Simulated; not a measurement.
Entries from a set of simulations; values are calculated unless marked as measured.

**I(V) of Zn(0001) / 4.5 Å vacuum / Pt(111)**

The cell holds 20 atoms: 10 Zn and 10 Pt. Cell: a = 2.665 Å, b = 2.665 Å, c = 62.829 Å, α = 90.0°, β = 90.0°, γ = 120.0°. It derives from Zn and Pt. Regions: left lead, 10 atoms (10 Zn); right lead, 10 atoms (10 Pt). Vacuum lies along c.

| Quantity | Value |
| --- | --- |
| method | plane-wave DFT, PBE, PAW files; density and current solved under bias between two reservoirs (Landauer), atoms on ideal sites; PAW set soft_1 (and 2 further levels or steps) |
| program | unnamed code |
| settings of one run | cutoff 420 eV, 8×8×1 k-mesh, Fermi-Dirac occupations, smearing width 0.1 eV, left face Zn(0001), right face Pt(111), gap 4.5 A, plane to plane, PAW set soft 1 |
| cost | 2 runs, 18 min in all on 4 threads of Arm Neoverse V1, shared host (the runs of this entry) |
| notes | The program’s warnings: xc potential rough in thin density. On every other k-point the current differs by up to 9.3 % (at 0.6 V), a sign, though no proof, that the mesh serves. Spin-orbit coupling is left out, which matters for Pt. |
| conductance at 0 V | 8.0e13 S/m² |
| current density at -0.6 V | -5.27e13 A/m² |
| current density at -0.3 V | -2.50e13 A/m² |
| current density at 0.3 V | 2.34e13 A/m² |
| current density at 0.6 V | 4.43e13 A/m² |
| voltage drop at 0.6 V | 0.582 V |

The junction passes 4.4e13 A/m² at 0.6 V and has a conductance of 8.0e13 S/m² at 0 V. With 0.063 G0 per surface cell the junction lies between tunnelling and contact.

[Hosts, paths, dates, database ids (printed as entryN), source tags and the programs' standing remarks are cut or masked in the printed files.]
